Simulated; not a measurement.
## Be2Ge (model cell, started as antifluorite), mode at q = (0, -0.5, -0.5) of 74.5i cm⁻¹, pattern of space group no. 59: energy from the parent against largest atomic shift, fitted and tested on a withheld row

System: Be2Ge (model cell, started as antifluorite), mode at q = (0, -0.5, -0.5) of 74.5i cm⁻¹, pattern of space group no. 59, 2 Ge and 4 Be in the cell. Cell as run: a = 3.770, b = 3.770, c = 5.332 Å, angles 90.0, 90.0, 90.0°, 6 atoms. From the study “Be2Ge (model cell, started as antifluorite): a soft mode frozen in”.

Method: DFT PBEsol, scalar-relativistic, plane waves, PAW. Settings shared by all rows: cutoff 420 eV, Methfessel-Paxton occupations, smearing width 0.15 eV. Each path keeps the symmetry of its pattern, so a lower phase may lie along a pattern not tried. The starting cell was built on a prototype and not taken from a measurement, so the phase need not exist.

The table, with one value held back:

```csv
largest atomic shift (Å),energy from the parent (meV/atom)
0,0.00
0.04,-0.47
0.08,?
0.14,-2.58
0.22,0.96
0.32,23.23
```

Fit the rows given and predict the energy from the parent at largest atomic shift = 0.08 Å.

**Law.** Measured from the parent, where it is zero, the energy is expanded in even powers of the amplitude, as for a mode whose two signs are alike. In symbols, E = c2 u² + c4 u⁴ + c6 u⁶, with energy from the parent in meV/atom.

**Fit.** Least squares on 4 rows gives c2 = -252.544, c4 = 6478.18 and c6 = -17544.6.

```csv
largest atomic shift (Å),computed,fit,computed − fit
0.04,-0.47,-0.388,-0.082
0.14,-2.58,-2.593,0.013
0.22,0.96,0.963,-0.003
0.32,23.23,23.230,0.000
```

The quadratic term is negative, so the parent is unstable along this mode; the fit's minimum lies at u = 0.146 Å, 2.61 meV/atom down.

**Prediction.** At largest atomic shift = 0.08 Å the law predicts -1.356 meV/atom. The computed value is -1.54 meV/atom, 0.184 below the prediction. The row lies between fitted rows, so this is an interpolation.

So the prediction fails: the law follows the fitted rows but not this one.

Measured cost of this study's runs, whether or not they are used above (PBEsol, Be2Ge, cutoff 420 eV), all on 4 threads of Intel Xeon 6975P-C (Granite Rapids), shared host:

| run | atoms | k-mesh | q-mesh | runs | wall time |
| --- | --- | --- | --- | --- | --- |
| SCF | 3 | 6×6×6 | – | 1 | 1.1 s |
| cell relaxation | 3 | 12×12×12 | – | 2 | 4.2 to 9.2 s each |
| DFPT phonons | 3 | 12×12×12 | 4×4×4 | 1 | 5.3 min |
| SCF | 6 | 8×8×6 | – | 6 | 3.1 to 5.9 s each |

[Logs are printed without paths, hosts, clocks, repeated set-up lines and the standing remarks that a program may print on its own settings, such as how far it seeks lower states.]

[Hosts, paths, dates, database ids (printed as entryN), source tags and the programs' standing remarks are cut or masked in the printed files.]
